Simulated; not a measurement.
# Calculated records

### How settings change the result for generalised stacking fault on (112) of a Nb-Li solid solution (54 atoms)

The cell holds 54 atoms: 30 Nb and 24 Li. Cell: a = 8.820 Å, b = 4.801 Å, c = 25.206 Å, α = 90.0°, β = 86.1°, γ = 90.0°. It derives from Nb and Li. bcc Nb (a = 3.3949 A), cell with z along [112], 3 x 1 x 3 periods; the third cell vector is tilted by 0.583 of 1/2<111> (its sense, twinning or antitwinning, isn't checked) and lengthened by 0.2 A, so the cell holds one fault; displaced by a Gaussian of 0.01 A; 24 of 54 Nb sites given to Li at random (lattice constant by Vegard's rule between Nb and Li). The structure's axis is c.

```yaml
method: Kohn-Sham DFT, PBE, PAW (set soft_2), plane waves (and 3 further levels or steps)
program: unnamed code
settings_of_one_run: cutoff 420 eV, 2×4×1 k-mesh, cold occupations, smearing width 0.15 eV, threads 8, repeats 1×1×1
cost: 5 runs, 5.9 min in all on 8 threads of AMD EPYC 7B13 (Zen 3), shared host (the runs of this entry)
notes: At 54 atoms the run with support functions high takes roughly 5.2 times the time of plane waves (whose run also made extra analyses, so the like-for-like ratio is larger), in 25 SCF cycles against 9. 58 levels are partly filled, by over 2 % (on the run’s k-points), as in a metal. The geometry was built by rule, was displaced at random and isn’t relaxed at this level: its force components are 0.51 eV/Å r.m.s. The host structure and its lattice constant were typed by rule, without a check against the phase diagram.
free_energy_per_atom: -2619.4797 eV/atom
density: 4.606 g/cm³
pressure: -10.44 GPa
r_m_s_force_component: 0.5075 eV/Å
wall_time_of_the_5_dft_runs: 5.9 min
```

Tightening the reference moves its forces by 0.0069 % with a cutoff of 500 eV, within the tolerance. No finished run tests a denser k-mesh on its own, so convergence there is open, and in a cell without a clear gap sampling can be the largest error. Of the other numerical variants, support functions high (0.020 %) stays within 1 % of the reference. Among the changes of functional, dispersion, potentials or spin set against this reference, functional LDA moves the forces most, by 97 meV/Å r.m.s. (19 %).

[Logs are printed without paths, hosts, clocks, repeated set-up lines and the standing remarks that a program may print on its own settings, such as how far it seeks lower states.]

[Hosts, paths, dates, database ids (printed as entryN), source tags and the programs' standing remarks are cut or masked in the printed files.]
